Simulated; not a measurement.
# The Cl-GaAs-Cl chair bilayer (AA) between two gates, part 2 of 2

Aim: screening and gap of the neutral Cl-GaAs-Cl chair bilayer (AA) between oppositely charged gates.

Plane-wave DFT, PBEsol-D3(BJ), built-in PAW.

So far, gap along the path (eV): step 3 (gated layer, displacement field 0, start network) 0.144; step 5 (displacement field -1.81 V/nm) 0.431.

## (7) Gated layer, displacement field -3.62 V/nm (continued)

The density of states has structure finer than the step of the table below, so its rows give means over 0.2 eV, whole bins alone (the curve runs from -3 to 2.32 eV). Peaks (eV: height): -2.91: 19.6, -2.80: 16.2, -2.53: 31.7, -2.35: 16.6, 2.14: 11.3.

The density of states by energy, zero at the Fermi level of the run, which the smearing sets inside the gap; means over each step:

```tsv
energy (eV)	density of states (states/eV a cell)
-2.8	11.8
-2.6	13.6
-2.4	11.7
-2.2	7.07
-2.0	3.74
-1.8	3.73
-1.6	4.15
-1.4	4.06
-1.2	3.87
-1.0	2.48
-0.8	1.64
-0.6	0.820
-0.4	0.175
-0.2	0
0.0	0
0.2	0
0.4	0.0333
0.6	0.0889
0.8	0.166
1.0	0.224
1.2	0.508
1.4	1.75
1.6	3.19
1.8	5.27
2.0	7.12
2.2	7.12
```

The gap, the smaller of path and mesh, is 0.756 eV.

## (8) Gated layer, displacement field 5.43 V/nm

File input.yaml:

```yaml
crystal:
  lattice:
    - [4.0555819999, 0.0, 0.0]
    - [-2.0277909999, 3.512237039, 0.0]
    - [0.0, 0.0, 56.2545735509]
  atoms:
    - { symbol: Cl, position: [0.6666666667, 0.3333333333, 0.3875240469] }
    - { symbol: As, position: [0.6666666667, 0.3333333333, 0.4261226372] }
    - { symbol: Ga, position: [0.3333333333, 0.6666666667, 0.4390840873] }
    - { symbol: Cl, position: [0.3333333333, 0.6666666667, 0.4771046149] }
    - { symbol: Cl, position: [0.6666666667, 0.3333333333, 0.5228819059] }
    - { symbol: As, position: [0.6666666667, 0.3333333333, 0.561460637] }
    - { symbol: Ga, position: [0.3333333333, 0.6666666667, 0.5744763271] }
    - { symbol: Cl, position: [0.3333333333, 0.6666666667, 0.6124759531] }
  periodic: [true, true, false]
  symmetry: { detect: true }
kpoints:
  mp_grid: { grid: [24, 24, 1] }
  band_path:
    path: [[0, 0, 0], [0.5, 0, 0], [0.33333333, 0.33333333, 0], [0, 0, 0]]
    npoints: 16
hamiltonian:
  xc: pbesol
  dispersion: d3bj
scf:
  occupations: { method: fermi_dirac, width: 0.05 }
  convergence: { dr2_threshold: 1.0e-10 }
output:
  forces: true
  eigenvalues: true
  dos: { projected: true, e_range: [-3, 3], de: 0.01 }
  write_potential: true
  write_density: true
  volumetric_format: npy
  elf: true
external_charges:
  - { charge: 0, barrier: 10, axis: 3, height: 37.955, sigma: 0.25 }
  - { charge: -0.042732, axis: 3, height: 39.455, sigma: 0.5 }
  - { charge: 0, barrier: 10, axis: 3, height: 18.3, sigma: 0.25 }
  - { charge: 0.042732, axis: 3, height: 16.8, sigma: 0.5 }
```

On the command line:

```
> dft run input.yaml --threads 4 --pin off --max-ram 12288MiB --backend cpu --events-out ev --progress --plain --runs-dir out
```

It took 3.1 min on 4 threads of Arm Neoverse V1, shared host; peak memory 2.7 GiB; 12 min of CPU time.

Running mean over a fixed 2.8 Å (it still follows the layers) of the planar mean; beyond a gate it holds the 10 eV model barrier. The electron's electrostatic potential energy less the Fermi level by z:

```tsv
z (Å)	electron's electrostatic potential energy less the Fermi level (eV)
4	12.1
6	12.1
8	12.1
10	12.1
12	12.1
14	12.1
16	12.1
18	8.80
20	3.08
22	-0.363
24	-3.57
26	-1.56
28	1.44
30	0.159
32	-2.29
34	1.27
36	6.22
38	13.8
40	19.3
42	19.4
44	19.4
46	19.4
48	19.4
50	19.4
52	19.4
```

There is no gap.

## (9) The series together

This step: plane-wave DFT, PBEsol-D3(BJ), built-in PAW; response to a displacement field between two gates.

The potential behind each gate is read from every run and counted from the uncharged case.

This step gave:

```yaml
electrostatic_distance_between_the_gates: 10.47 Å
geometric_distance_between_the_gates: 22.65 Å
```

Electron's potential behind the upper gate less behind the lower, less the value without field. Step of the electron's potential energy between the gates against displacement field D/eps0:

```tsv
displacement field D/eps0 (V/nm)	step of the electron's potential energy between the gates (eV)
-3.62	-3.98
-1.81	-1.97
0.00	0
1.81	1.89
3.62	3.70
5.43	5.51
```

The smaller of the gaps on the path and on the k-mesh, counted as 0 under 0.03 eV. Table of gap by displacement field D/eps0:

```tsv
displacement field D/eps0 (V/nm)	gap (eV)
-3.62	0.756
-1.81	0.431
0.00	0.144
1.81	0
3.62	0
5.43	0
```

By hand: 5.43 V/nm over the 22.65 Å between the sheets would give 12.30 V in vacuum; the run has 5.51 V, as over 10.15 Å.

## (10) A changed input

This step: plane-wave DFT, PBEsol-D3(BJ), built-in PAW.

A run with a changed input: it repeats the earlier run at 1.81 V/nm with basis.ecutwfc to 14.7 Ry.

Edit input.yaml of step 8 so:

```diff
@@ -30,3 +30,2 @@
   eigenvalues: true
-  dos: { projected: true, e_range: [-3, 3], de: 0.01 }
   write_potential: true
@@ -34,7 +33,8 @@
   volumetric_format: npy
-  elf: true
 external_charges:
   - { charge: 0, barrier: 10, axis: 3, height: 37.955, sigma: 0.25 }
-  - { charge: -0.042732, axis: 3, height: 39.455, sigma: 0.5 }
+  - { charge: -0.014244, axis: 3, height: 39.455, sigma: 0.5 }
   - { charge: 0, barrier: 10, axis: 3, height: 18.3, sigma: 0.25 }
-  - { charge: 0.042732, axis: 3, height: 16.8, sigma: 0.5 }
+  - { charge: 0.014244, axis: 3, height: 16.8, sigma: 0.5 }
+basis:
+  ecutwfc: "14.7 Ry"
```

It took 60 s on 4 threads; peak memory 0.96 GiB.

```tsv
quantity	this run	earlier run	difference
potential beyond the upper barrier and gate, less the barrier, from the Fermi level (eV)	7.858	7.647	0.21
```

It moves by +0.21 eV.

The change shows in the results, which are not taken further.

## (11) The same run with other settings

An input spoilt on purpose, to show how the run answers: it repeats the earlier run at 1.81 V/nm with accuracy to [1, 2], and scf.max_iter set to 75.

Edit input.yaml of step 10 so:

```diff
@@ -27,2 +27,3 @@
   convergence: { dr2_threshold: 1.0e-10 }
+  max_iter: 75
 output:
@@ -38,3 +39,2 @@
   - { charge: 0.014244, axis: 3, height: 16.8, sigma: 0.5 }
-basis:
-  ecutwfc: "14.7 Ry"
+accuracy: [1, 2]
```

Elapsed: 0.02 s, on 4 threads; peak memory 0.023 GiB.

The input was rejected at the start.

The program's message: “Error: YAML parse error: error: line 40 column 11: expected string scalar”

The fault put into the input: a value of the wrong type.

## (12) Results

| Item | Value |
| --- | --- |
| gap with uncharged gates | 0.144 eV |
| electrostatic distance between the gates | 10.5 Å |
| geometric distance between the gates | 22.7 Å |
| gap at 5.43 V/nm | none |

The gap of 0.14 eV is closed at 5.4 V/nm. The layers screen the field: the voltage is that of a vacuum gap 12.2 Å narrower than the real distance. The gates are charged sheets behind model barriers, not atoms. Gaps are the smaller of those on the path and on the mesh; band edges between these points would make them smaller still. Spin-orbit coupling is left out. With this functional, D3(BJ) tends to leave the relaxed cell short of measured lattice constants, by some per cent.

[Logs are printed without paths, hosts, clocks, repeated set-up lines and the standing remarks that a program may print on its own settings, such as how far it seeks lower states.]

[Hosts, paths, dates, database ids (printed as entryN), source tags and the programs' standing remarks are cut or masked in the printed files.]

[Maps of the electrostatic potential energy from the program leave out the sawtooth potential of an applied field or a dipole correction, so their vacuum need not be flat; planar profiles and work functions include it.]
